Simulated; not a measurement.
# Simulated STM of Rh(110)-(1x2)-O, top site, part 2 of 4

Aim: Tersoff-Hamann images and vacuum spectra of Rh(110)-(1x2)-O, top site.

Plane-wave DFT, PBE-D3(BJ), built-in PAW (the session's first sound run).

So far, work function, upper face (eV): step 2 (relaxation) 6.25.

## Step 3: Images and spectra

This step: plane-wave DFT, PBE-D3(BJ), built-in PAW; Tersoff-Hamann images.

In the Tersoff-Hamann model the current follows the density of the states between the Fermi level and the bias, at the tip's place. That density is a faint tail, so the mesh is dense, empty bands are added and converged tightly, and narrow windows give the spectrum.

The input, input.yaml:

```yaml
crystal:
  lattice:
    - [7.6, 0.0, 0.0]
    - [0.0, 2.6870057685, 0.0]
    - [0.0, 0.0, 24.4952036547]
  atoms:
    - { symbol: Rh, position: [0.0, 0.0, 0.3470067087] }
    - { symbol: Rh, position: [0.5, 0.0, 0.3470067087] }
    - { symbol: Rh, position: [0.25, 0.5, 0.4018542986] }
    - { symbol: Rh, position: [0.75, 0.5, 0.4018542986] }
    - { symbol: Rh, position: [0.0, 0.0, 0.4547721294] }
    - { symbol: Rh, position: [0.5, 0.0, 0.455855535] }
    - { symbol: Rh, position: [0.2433544947, 0.5, 0.5140803036] }
    - { symbol: Rh, position: [0.7566455053, 0.5, 0.5140803036] }
    - { symbol: Rh, position: [0.0, 0.0, 0.5676082604] }
    - { symbol: Rh, position: [0.5, 0.0, 0.5611071455] }
    - { symbol: O, position: [0.0, 0.0, 0.637698559] }
kpoints:
  mp_grid: { grid: [8, 22, 1] }
hamiltonian:
  xc: pbe
  dispersion: d3bj
scf:
  occupations: { method: fermi_dirac, width: 0.05 }
  convergence: { dr2_threshold: 1.0e-09 }
  n_extra_bands: 23
efield:
  axis: 3
  dipole_correction: true
  ramp_position: 0.97
  ramp_width: 0.06
output:
  band_densities:
    - { e_range: [-0.2, 0] }
    - { e_range: [-0.7, 0] }
    - { e_range: [-1.5, 0] }
    - { e_range: [0, 0.2] }
    - { e_range: [0, 0.7] }
    - { e_range: [0, 1.5] }
    - { e_range: [-2.0, -1.8] }
    - { e_range: [-1.8, -1.6] }
    - { e_range: [-1.6, -1.4] }
    - { e_range: [-1.4, -1.2] }
    - { e_range: [-1.2, -1.0] }
    - { e_range: [-1.0, -0.8] }
    - { e_range: [-0.8, -0.6] }
    - { e_range: [-0.6, -0.4] }
    - { e_range: [-0.4, -0.2] }
    - { e_range: [0.2, 0.4] }
    - { e_range: [0.4, 0.6] }
    - { e_range: [0.6, 0.8] }
    - { e_range: [0.8, 1.0] }
    - { e_range: [1.0, 1.2] }
    - { e_range: [1.2, 1.4] }
    - { e_range: [1.4, 1.6] }
    - { e_range: [1.6, 1.8] }
    - { e_range: [1.8, 2.0] }
  band_residual_tolerance: 0.0001
  dos: { projected: true, e_range: [-5, 4] }
  write_potential: true
  write_density: true
  volumetric_format: npy
```

Launch:

```
$ dft run input.yaml --threads 4 --pin off --max-ram 6144MiB --backend cpu --events-out ev --progress --plain --runs-dir out
```

Numbers of over 12 decimals in the logs are rounded to 6 here.

Log:

```text
[...]
Crystal: 11 atoms, lattice volume = 500.223 Å³
Basis set: ecut = 420 eV, 9853 PW (Γ)
Bands: 111, of which v1, the nominal top of the filled ones, is band 88 counted from 1 (87 counted from 0)
Symmetry: 4 space group operations
[...]
k-points: 60 of 176
[...]
SCF iter   1: F=—  HF=-64593.076317 eV  |F-HF|=—  |Δ(HF+E_count)|=         —  Δρ=1.38e-2  dr2=4.73e0  ethr=1.77e-3  p=-0.167 e·Å  D=-6.04e-2 V/Å  ΔV_dip=1.48 eV  dr2_dipole=9.13e-1  V_vac-E_F(+/−)=5.93/4.45 eV  ⟨swp⟩=8.0  Hψ=29356  notcnv=0  defer=277
[...]
SCF iter  13: F=-64592.990827 eV  HF=-64592.990827 eV  |F-HF|=1.83e-9  |Δ(HF+E_count)|=   1.72e-8  Δρ=2.03e-7  dr2=2.60e-10  ethr=1.00e-12  p=-0.181 e·Å  D=-6.55e-2 V/Å  ΔV_dip=1.60 eV  dr2_dipole=7.37e-12  V_vac-E_F(+/−)=6.25/4.64 eV  ⟨swp⟩=22.0  Hψ=27599  notcnv=0
SCF 1 converged in 13 iterations: F = -64592.990827 eV  dr2 = 2.60e-10
[...]
NSCF: frozen V_eff on 14 k-points
efield: sawtooth ramp at fractional position 0.9700 (kept from the solve that this one continues, or follows in the run), width 0.0600; the density the first Hamiltonian is built on has a dipole p = -0.181 e·Å; the dipole correction subtracts the counter field D = -6.55e-2 V/Å, which shifts the + side's vacuum level by +1.60 eV against the − side's; the planar-averaged density in the ramp window peaks in size at 3.9e-6 e/Å³
[...]
SCF converged after 13 iterations
Free energy (F): -64592.990827 eV
[...]
Internal energy: -64592.825207 eV  (E = F + TS)
E sigma→0 (E₀):  -64592.908017 eV
Entropy (-TS):   -0.165620 eV (-15.056 meV/atom)
Fermi energy:    2.377870 eV
Dipole field:    D = -0.065497 V/Å  (p = -0.181061 e·Å, saw-weighted, corrected)
Work function:   Φ+ = 6.2465 eV   Φ− = 4.6421 eV
[...]
--- Band table (eV; the first three rows and the last of 60) ---
  k-point 0: bands = [... 84 lower, 1.7163, 2.1206, 2.1773, 2.3848, 2.3918, 2.5984, 2.6155, 2.7187, ... 19 higher]
  k-point 1: bands = [... 84 lower, 1.7899, 2.0798, 2.1509, 2.2688, 2.3081, 2.4342, 2.5661, 2.7151, ... 19 higher]
  k-point 2: bands = [... 84 lower, 1.8703, 1.8964, 2.0596, 2.0972, 2.1542, 2.2205, 2.4531, 2.4791, ... 19 higher]
  k-point 59: bands = [... 84 lower, 2.3634, 2.4924, 2.7030, 2.7955, 3.0468, 3.0486, 3.1573, 3.1768, ... 19 higher]
--- Band densities, each state counted as filled ---
  window                                       electrons  max residual (eV)  cut levels
  e_range: [-0.2, 0]                            4.238636             4.8e-6           0
  e_range: [-0.7, 0]                           12.147727             4.8e-6           0
  e_range: [-1.5, 0]                           25.261364             4.8e-6           0
  e_range: [0, 0.2]                             3.363636             3.3e-5           0
  e_range: [0, 0.7]                            13.318182             4.7e-5           0
  e_range: [0, 1.5]                            17.761364             4.8e-5           0
  e_range: [-2, -1.8]                           2.965909             2.7e-6           0
  e_range: [-1.8, -1.6]                         2.886364             2.7e-6           0
  e_range: [-1.6, -1.4]                         3.159091             2.7e-6           0
  e_range: [-1.4, -1.2]                         3.181818             2.7e-6           0
  e_range: [-1.2, -1]                           2.772727             2.7e-6           0
  e_range: [-1, -0.8]                           3.375000             2.8e-6           0
  e_range: [-0.8, -0.6]                         3.522727             2.5e-6           0
  e_range: [-0.6, -0.4]                         3.227273             2.7e-6           0
  e_range: [-0.4, -0.2]                         3.375000             2.8e-6           0
  e_range: [0.2, 0.4]                           3.852273             3.4e-5           0
  e_range: [0.4, 0.6]                           3.988636             4.7e-5           0
  e_range: [0.6, 0.8]                           3.806818             4.8e-5           0
  e_range: [0.8, 1]                             1.056818             4.5e-5           0
  e_range: [1, 1.2]                             0.693182             4.5e-5           0
  e_range: [1.2, 1.4]                           0.704545             3.2e-5           0
  e_range: [1.4, 1.6]                           0.636364             4.8e-5           0
  e_range: [1.6, 1.8]                           0.636364             4.5e-5           0
  e_range: [1.8, 2]                             0.897727             5.0e-5           0
```

Elapsed: 2.3 min, on 4 threads of AMD EPYC 7B13 (Zen 3), shared host; peak memory 3.7 GiB; 8.9 min of CPU time.

This step gave:

```yaml
energy_at_zero_smearing: -64592.9080 eV
work_function_upper_face: 6.246 eV
work_function_lower_face: 4.642 eV
dipole_along_the_normal: -0.1811 e·Å
decay_constant_at_minus_0p2_v: 1.451 Å⁻¹
decay_constant_at_minus_0p7_v: 1.466 Å⁻¹
decay_constant_at_minus_1p5_v: 1.482 Å⁻¹
decay_constant_at_plus_0p2_v: 1.439 Å⁻¹
decay_constant_at_plus_0p7_v: 1.402 Å⁻¹
decay_constant_at_plus_1p5_v: 1.317 Å⁻¹
step_between_the_vacuum_levels: 1.604 eV
```

Tip height over the top atom over a1 and a2. Constant current at the density 1.854e-07 e/Å^3, sample bias +0.2 V.

Values in Å, 12 rows by 16 columns, each cell a mean:
```
3.68 3.67 3.64 3.57 3.45 3.30 3.15 3.07 3.05 3.10 3.21 3.36 3.50 3.61 3.66 3.68
3.69 3.67 3.64 3.56 3.44 3.30 3.15 3.07 3.05 3.09 3.21 3.35 3.50 3.60 3.66 3.68
3.70 3.68 3.64 3.56 3.43 3.29 3.14 3.07 3.05 3.09 3.20 3.34 3.49 3.60 3.66 3.69
3.70 3.69 3.64 3.55 3.43 3.28 3.14 3.06 3.05 3.08 3.19 3.34 3.48 3.60 3.66 3.70
3.71 3.69 3.64 3.55 3.42 3.27 3.13 3.06 3.04 3.08 3.18 3.33 3.47 3.60 3.67 3.70
3.72 3.69 3.64 3.55 3.41 3.27 3.13 3.06 3.04 3.08 3.18 3.32 3.47 3.60 3.67 3.71
3.71 3.69 3.64 3.55 3.42 3.27 3.13 3.06 3.04 3.08 3.18 3.33 3.47 3.60 3.67 3.71
3.71 3.69 3.64 3.55 3.42 3.27 3.14 3.06 3.05 3.08 3.19 3.33 3.48 3.60 3.67 3.70
3.70 3.68 3.64 3.56 3.43 3.28 3.14 3.07 3.05 3.09 3.20 3.34 3.49 3.60 3.66 3.69
3.69 3.68 3.64 3.56 3.44 3.29 3.15 3.07 3.05 3.09 3.21 3.35 3.49 3.60 3.66 3.68
3.68 3.67 3.64 3.57 3.45 3.30 3.15 3.07 3.05 3.10 3.21 3.36 3.50 3.60 3.66 3.68
3.68 3.67 3.64 3.57 3.45 3.30 3.16 3.07 3.05 3.10 3.21 3.36 3.50 3.61 3.66 3.67
```
Columns: a1 from 0 to 0.963; rows upwards: a2 from 0 to 0.944.

Tip height over the top atom over a1 and a2. Constant current at the density 2.515e-06 e/Å^3, sample bias +1.5 V.

Values in Å, 12 rows by 16 columns, each cell a mean:
```
3.73 3.70 3.62 3.50 3.38 3.31 3.29 3.31 3.32 3.31 3.29 3.33 3.43 3.56 3.66 3.72
3.72 3.69 3.62 3.50 3.38 3.30 3.29 3.31 3.32 3.30 3.29 3.32 3.42 3.55 3.65 3.71
3.71 3.68 3.61 3.49 3.37 3.30 3.29 3.31 3.32 3.30 3.29 3.32 3.41 3.54 3.64 3.70
3.70 3.67 3.59 3.48 3.36 3.29 3.29 3.31 3.31 3.30 3.28 3.31 3.40 3.53 3.63 3.69
3.69 3.66 3.58 3.47 3.35 3.29 3.29 3.31 3.31 3.30 3.28 3.31 3.39 3.52 3.62 3.68
3.69 3.65 3.58 3.46 3.35 3.29 3.29 3.31 3.31 3.30 3.28 3.30 3.39 3.52 3.61 3.67
3.69 3.66 3.58 3.46 3.35 3.29 3.29 3.31 3.31 3.30 3.28 3.30 3.39 3.52 3.62 3.68
3.70 3.66 3.59 3.47 3.36 3.29 3.29 3.31 3.31 3.30 3.28 3.31 3.40 3.53 3.62 3.68
3.71 3.68 3.60 3.48 3.37 3.30 3.29 3.31 3.32 3.30 3.29 3.32 3.41 3.54 3.64 3.70
3.72 3.69 3.61 3.49 3.37 3.30 3.29 3.31 3.32 3.30 3.29 3.32 3.42 3.55 3.65 3.71
3.73 3.70 3.62 3.50 3.38 3.31 3.29 3.31 3.32 3.31 3.29 3.33 3.43 3.56 3.66 3.72
3.73 3.70 3.63 3.51 3.38 3.31 3.30 3.31 3.32 3.31 3.29 3.33 3.43 3.56 3.66 3.72
```
Columns: a1 from 0 to 0.963; rows upwards: a2 from 0 to 0.944.

Tip height over the top atom over a1 and a2. Constant current at the density 5.986e-07 e/Å^3, sample bias -0.7 V.

Ten even steps from '_' (3.11 Å) to '@' (3.77 Å):
```
@@@@@@%%##**++--::..________________..::--++**##%%@@@@
@@@@@@%%##**++--::..________________..::--++**##%%@@@@
@@@@@@%%##**++--::..________________..::--++**##%%@@@@
@@@@@@%%##**++--::..________________..::--++**##%%@@@@
@@@@@@%%##**++--::..________________..::--++**##%%@@@@
@@@@@@%%##**++--::..________________..::--++**##%%@@@@
@@@@@@%%##**++--::..________________..::--++**##%%@@@@
@@@@@@%%##**++--::..________________..::--++**##%%@@@@
@@@@@@%%##**++--::..________________..::--++**##%%@@@@
@@@@@@%%##**++--::..________________..::--++**##%%@@@@
@@@@@@%%##**++--::..________________..::--++**##%%@@@@
@@@@@@%%##**++--::..________________..::--++**##%%@@@@
@@@@@@%%##**++--::..________________..::--++**##%%@@@@
@@@@@@%%##**++--::..________________..::--++**##%%@@@@
@@@@@@%%##**++--::..________________..::--++**##%%@@@@
@@@@@@%%##**++--::..________________..::--++**##%%@@@@
@@@@@@%%##**++--::..________________..::--++**##%%@@@@
@@@@@@%%##**++--::..________________..::--++**##%%@@@@
```
Columns: a1 from 0 to 0.963; rows upwards: a2 from 0 to 0.944.

Tip height over the top atom over a1 and a2. Constant current at the density 8.956e-07 e/Å^3, sample bias -1.5 V.

Ten even steps from '0' (3.13 Å) to '9' (3.75 Å):
```
999876532100000000123567899
999876532100000000123567899
999876532100000000123567899
999876532100000000123567899
999876532100000000123567899
999876532100000000123567899
999876532100000000123567899
999876532100000000123567899
999876532100000000123567899
999876532100000000123567899
999876532100000000123567899
999876532100000000123567899
999876532100000000123567899
999876532100000000123567899
999876532100000000123567899
999876532100000000123567899
999876532100000000123567899
999876532100000000123567899
```
Columns: a1 from 0 to 0.963; rows upwards: a2 from 0 to 0.944.

Density over a1 and a2. Constant height 3.5 Å over the top atom, sample bias +1.5 V.

Values in units of 1e-6 e/Å³, 12 rows by 16 columns, each cell a mean:
```
4.9 4.5 3.6 2.6 1.9 1.6 1.5 1.6 1.6 1.5 1.5 1.7 2.1 3.0 3.9 4.7
4.8 4.4 3.5 2.5 1.9 1.6 1.5 1.6 1.6 1.5 1.5 1.6 2.1 2.9 3.9 4.6
4.6 4.2 3.4 2.4 1.8 1.5 1.5 1.6 1.6 1.5 1.5 1.6 2.0 2.8 3.7 4.4
4.5 4.1 3.3 2.4 1.8 1.5 1.5 1.6 1.6 1.5 1.5 1.6 2.0 2.8 3.6 4.3
4.3 3.9 3.2 2.3 1.8 1.5 1.5 1.6 1.6 1.5 1.5 1.6 1.9 2.7 3.5 4.1
4.3 3.9 3.1 2.3 1.8 1.5 1.5 1.5 1.6 1.5 1.5 1.6 1.9 2.6 3.4 4.1
4.3 3.9 3.2 2.3 1.8 1.5 1.5 1.6 1.6 1.5 1.5 1.6 1.9 2.7 3.5 4.1
4.4 4.0 3.2 2.3 1.8 1.5 1.5 1.6 1.6 1.5 1.5 1.6 2.0 2.7 3.5 4.2
4.6 4.2 3.4 2.4 1.8 1.5 1.5 1.6 1.6 1.5 1.5 1.6 2.0 2.8 3.7 4.4
4.8 4.3 3.5 2.5 1.9 1.6 1.5 1.6 1.6 1.5 1.5 1.6 2.1 2.9 3.8 4.6
4.9 4.4 3.6 2.5 1.9 1.6 1.5 1.6 1.6 1.5 1.5 1.7 2.1 3.0 3.9 4.7
5.0 4.5 3.6 2.6 1.9 1.6 1.5 1.6 1.6 1.5 1.5 1.7 2.1 3.0 4.0 4.7
```
Columns: a1 from 0 to 0.963; rows upwards: a2 from 0 to 0.944.

Table of local density of states 4 A over the top atom by energy, zero at the Fermi level; values in e/(Å³ eV):

| energy (eV) | mean over the cell | over O (atom 11) | over Rh (atom 9) |
| --- | --- | --- | --- |
| -1.90 | 1.3e-7 | 3.5e-7 | 3.5e-7 |
| -1.70 | 1.2e-7 | 3.1e-7 | 3.1e-7 |
| -1.50 | 8.5e-8 | 1.8e-7 | 1.8e-7 |
| -1.30 | 8.6e-8 | 1.6e-7 | 1.6e-7 |
| -1.10 | 4.5e-8 | 1.0e-7 | 1.0e-7 |
| -0.90 | 6.6e-8 | 1.4e-7 | 1.4e-7 |
| -0.70 | 1.3e-7 | 2.8e-7 | 2.8e-7 |
| -0.50 | 1.4e-7 | 2.9e-7 | 2.9e-7 |
| -0.30 | 2.1e-7 | 4.5e-7 | 4.5e-7 |
| -0.10 | 2.9e-7 | 5.3e-7 | 5.3e-7 |
| 0.10 | 2.2e-7 | 3.5e-7 | 3.5e-7 |
| 0.30 | 3.0e-7 | 5.4e-7 | 5.4e-7 |
| 0.50 | 5.7e-7 | 1.1e-6 | 1.1e-6 |
| 0.70 | 4.1e-7 | 7.5e-7 | 7.5e-7 |
| 0.90 | 4.1e-7 | 5.9e-7 | 5.9e-7 |
| 1.10 | 5.0e-7 | 9.1e-7 | 9.1e-7 |
| 1.30 | 7.4e-7 | 1.3e-6 | 1.3e-6 |
| 1.50 | 1.1e-6 | 1.9e-6 | 1.9e-6 |
| 1.70 | 1.1e-6 | 2.2e-6 | 2.2e-6 |
| 1.90 | 2.2e-6 | 4.9e-6 | 4.9e-6 |

States from -1.5 to 0 eV. Table of planar mean of the window's density by height over the top atom:

| height over the top atom (Å) | planar mean of the window's density (e/Å³) |
| --- | --- |
| 1.50 | 4.4e-4 |
| 1.75 | 1.9e-4 |
| 2.00 | 8.8e-5 |
| 2.25 | 4.0e-5 |
| 2.50 | 1.9e-5 |
| 2.75 | 8.7e-6 |
| 3.00 | 4.0e-6 |
| 3.25 | 1.9e-6 |
| 3.50 | 9.0e-7 |
| 3.75 | 4.2e-7 |
| 4.00 | 2.0e-7 |
| 4.25 | 9.7e-8 |
| 4.50 | 4.6e-8 |
| 4.75 | 2.2e-8 |
| 5.00 | 1.1e-8 |
| 5.25 | 5.2e-9 |
| 5.50 | 2.5e-9 |
| 5.75 | 1.2e-9 |
| 6.00 | 6.0e-10 |
| 6.25 | 2.9e-10 |
| 6.50 | 1.4e-10 |
| 6.75 | 6.3e-11 |
| 7.00 | 2.8e-11 |

Projected DOS per atom over height of the atomic layer and energy from the Fermi level. Layers: Rh2 Rh2 Rh2 Rh2 Rh2 O from below.

Ten even steps from '0' (0.04 states/eV) to '9' (2.49 states/eV), each cell a mean:
```
000000
000000
010000
000000
100000
000011
000010
223231
777674
975773
864552
955652
845451
934461
755542
978862
656642
665642
684662
354663
365653
268544
```
Columns: height of the atomic layer (Å) from 8.5 to 15.6 (not evenly spaced); rows upwards: energy from the Fermi level (eV) from -4.97 to 3.92.

Band density in the ca plane at fractional y = 0.000, with atoms of Rh and O within 0.2 Å of it.

Values in Å⁻³, 11 rows by 16 columns, each cell a mean:
```
0.02 0.23 0.24 0.01 0.11 0.03 0.03 0.08 0.03 0.04 0.00 0.00 0.00 0.00 0.00 0.00
0.01 0.03 0.02 0.00 0.01 0.00 0.00 0.01 0.00 0.00 0.00 0.00 0.00 0.00 0.00 0.00
0.00 0.00 0.00 0.00 0.00 0.00 0.00 0.00 0.00 0.00 0.00 0.00 0.00 0.00 0.00 0.00
0.00 0.01 0.00 0.00 0.01 0.01 0.00 0.01 0.01 0.00 0.00 0.00 0.00 0.00 0.00 0.00
0.00 0.08 0.08 0.01 0.08 0.02 0.10 0.16 0.02 0.00 0.00 0.00 0.00 0.00 0.00 0.00
0.00 0.13 0.15 0.01 0.11 0.02 0.14 0.27 0.01 0.00 0.00 0.00 0.00 0.00 0.00 0.00
0.00 0.05 0.04 0.00 0.05 0.01 0.05 0.09 0.01 0.00 0.00 0.00 0.00 0.00 0.00 0.00
0.00 0.01 0.00 0.00 0.00 0.00 0.00 0.01 0.00 0.00 0.00 0.00 0.00 0.00 0.00 0.00
0.00 0.01 0.00 0.00 0.00 0.00 0.00 0.00 0.00 0.00 0.00 0.00 0.00 0.00 0.00 0.00
0.01 0.06 0.05 0.00 0.03 0.01 0.01 0.02 0.01 0.01 0.00 0.00 0.00 0.00 0.00 0.00
0.02 0.29 0.32 0.02 0.16 0.06 0.03 0.10 0.04 0.05 0.00 0.00 0.00 0.00 0.00 0.00
```
Columns run along c (16.0 Å, from fractional 0.28 to 0.93 of the cell), rows up along a (7.6 Å). Atoms in or near the plane, at fractional coordinates: Rh at (0.35, 0.00), Rh at (0.35, 0.50), Rh at (0.45, 0.00), Rh at (0.46, 0.50), Rh at (0.57, 0.00), Rh at (0.56, 0.50), O at (0.64, 0.00).

Band density in the ca plane at fractional y = 0.000, with atoms of Rh and O within 0.2 Å of it.

Ten steps, logarithmic in the rise over the least value, from '0' (0.0 Å⁻³) to '9' (1.1 Å⁻³), each cell a mean:
```
12579997314687542246752366310000000000000000
12467775212576421136652233200000000000000000
01244442011243211013321011000000000000000000
01122211111111111101110000000000000000000000
00111111121100112110000000000000000000000000
00111111111101111111111000000000000000000000
01123321011122111122332100000000000000000000
01346653101355311256653200000000000000000000
12468886313577421588874210000000000000000000
12478997423587422589974210000000000000000000
12478997313587522589975210000000000000000000
02357775202566411467764210000000000000000000
01234432001233210134443100000000000000000000
00122211111111111111221000000000000000000000
00111111121100112111110000000000000000000000
00111111111100111110100000000000000000000000
01233321011222111012211000000000000000000000
12356654102455311124541122100000000000000000
12468886313677532246752355310000000000000000
12579997415788643336852477410000000000000000
```
Columns run along c (16.0 Å, from fractional 0.28 to 0.93 of the cell), rows up along a (7.6 Å). Atoms in or near the plane, at fractional coordinates: Rh at (0.35, 0.00), Rh at (0.35, 0.50), Rh at (0.45, 0.00), Rh at (0.46, 0.50), Rh at (0.57, 0.00), Rh at (0.56, 0.50), O at (0.64, 0.00).

Band density in the ca plane at fractional y = 0.000, with atoms of Rh and O within 0.2 Å of it.

Values in Å⁻³, 11 rows by 16 columns, each cell a mean:
```
0.0 0.7 0.8 0.1 0.7 0.2 0.1 0.5 0.1 0.2 0.0 0.0 0.0 0.0 0.0 0.0
0.0 0.1 0.1 0.0 0.1 0.0 0.0 0.1 0.0 0.0 0.0 0.0 0.0 0.0 0.0 0.0
0.0 0.0 0.0 0.0 0.0 0.0 0.0 0.0 0.0 0.0 0.0 0.0 0.0 0.0 0.0 0.0
0.0 0.1 0.1 0.0 0.1 0.0 0.0 0.1 0.0 0.0 0.0 0.0 0.0 0.0 0.0 0.0
0.0 0.6 0.6 0.1 0.5 0.1 0.4 0.7 0.1 0.0 0.0 0.0 0.0 0.0 0.0 0.0
0.1 1.0 1.2 0.1 0.8 0.2 0.7 1.3 0.1 0.0 0.0 0.0 0.0 0.0 0.0 0.0
0.0 0.4 0.3 0.0 0.3 0.1 0.2 0.4 0.1 0.0 0.0 0.0 0.0 0.0 0.0 0.0
0.0 0.0 0.0 0.0 0.0 0.0 0.0 0.0 0.0 0.0 0.0 0.0 0.0 0.0 0.0 0.0
0.0 0.0 0.0 0.0 0.0 0.0 0.0 0.0 0.0 0.0 0.0 0.0 0.0 0.0 0.0 0.0
0.0 0.2 0.2 0.0 0.2 0.1 0.0 0.2 0.0 0.0 0.0 0.0 0.0 0.0 0.0 0.0
0.1 0.9 1.0 0.1 0.9 0.2 0.1 0.5 0.2 0.3 0.0 0.0 0.0 0.0 0.0 0.0
```
Columns run along c (16.0 Å, from fractional 0.28 to 0.93 of the cell), rows up along a (7.6 Å). Atoms in or near the plane, at fractional coordinates: Rh at (0.35, 0.00), Rh at (0.35, 0.50), Rh at (0.45, 0.00), Rh at (0.46, 0.50), Rh at (0.57, 0.00), Rh at (0.56, 0.50), O at (0.64, 0.00).

By hand: a state at energy E under a flat barrier decays with κ = 0.512 √(barrier in eV) Å⁻¹. For the window at +0.2 V the mean barrier is 6.25 − (+0.10) = 6.15 eV, so κ = 1.27 Å⁻¹ for states at the zone centre; the fit gives 1.44 Å⁻¹. It is larger, as for states with momentum along the surface, which decay faster.

Over the biases and setpoints the corrugation runs from 0.46 to 0.68 Å.

(Continued in part 3 of 4.)

[Logs are printed without paths, hosts, clocks, repeated set-up lines and the standing remarks that a program may print on its own settings, such as how far it seeks lower states.]

[Hosts, paths, dates, database ids (printed as entryN), source tags and the programs' standing remarks are cut or masked in the printed files.]
